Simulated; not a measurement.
```cif
data_na3mnas2
_symmetry_space_group_name_H-M 'P-4m2'
_symmetry_Int_Tables_number 115
_cell_length_a 4.6583
_cell_length_b 4.6583
_cell_length_c 6.6620
_cell_angle_alpha 90.000
_cell_angle_beta 90.000
_cell_angle_gamma 90.000
_cell_volume 144.56
loop_
_atom_site_label
_atom_site_type_symbol
_atom_site_symmetry_multiplicity
_atom_site_Wyckoff_symbol
_atom_site_fract_x
_atom_site_fract_y
_atom_site_fract_z
_atom_site_occupancy
As1 As 2 g 0.50000 0.00000 0.70978 1
Mn1 Mn 1 d 0.00000 0.00000 0.50000 1
Na1 Na 1 c 0.50000 0.50000 0.50000 1
Na2 Na 1 a 0.00000 0.00000 0.00000 1
Na3 Na 1 b 0.50000 0.50000 0.00000 1
_calc_subject 'A hypothetical structure for Na3MnAs2'
_calc_method 'DFT, PBE, plane-wave PAW, files of the set soft_1, scalar-relativistic, ferromagnetic start, cell and ions relaxed at zero pressure; PAW set soft_1 (and 1 further level or step)'
_calc_program 'unnamed code'
_calc_settings_of_one_run 'cutoff 420 eV, 6×6×4 k-mesh, Fermi-Dirac occupations, smearing width 0.05 eV, collinear spin, PAW set soft 1, starting moments 0 0 4 0 0 0 μB'
_calc_cost '2 runs, 1.8 min in all on 4 threads of Arm Neoverse V1, shared host (the runs of this entry)'
_calc_notes 'The run is spin-polarised, with a total moment of 4.00 μB a cell (absolute 4.85). Bands cross the Fermi level, so it is a metal or semimetal at this level.'
_calc_space_group_relaxed 'P-4m2'
_calc_conventional_cell 'a = 4.658, b = 4.658, c = 6.662 Å; α = 90.0°, β = 90.0°, γ = 90.0°'
_calc_volume_per_atom '24.09 Å³ (guess 25.61)'
_calc_total_moment '4.00 μB in the cell of 6 atoms'
```

[Logs are printed without paths, hosts, clocks, repeated set-up lines and the standing remarks that a program may print on its own settings, such as how far it seeks lower states.]

[Hosts, paths, dates, database ids (printed as entryN), source tags and the programs' standing remarks are cut or masked in the printed files.]
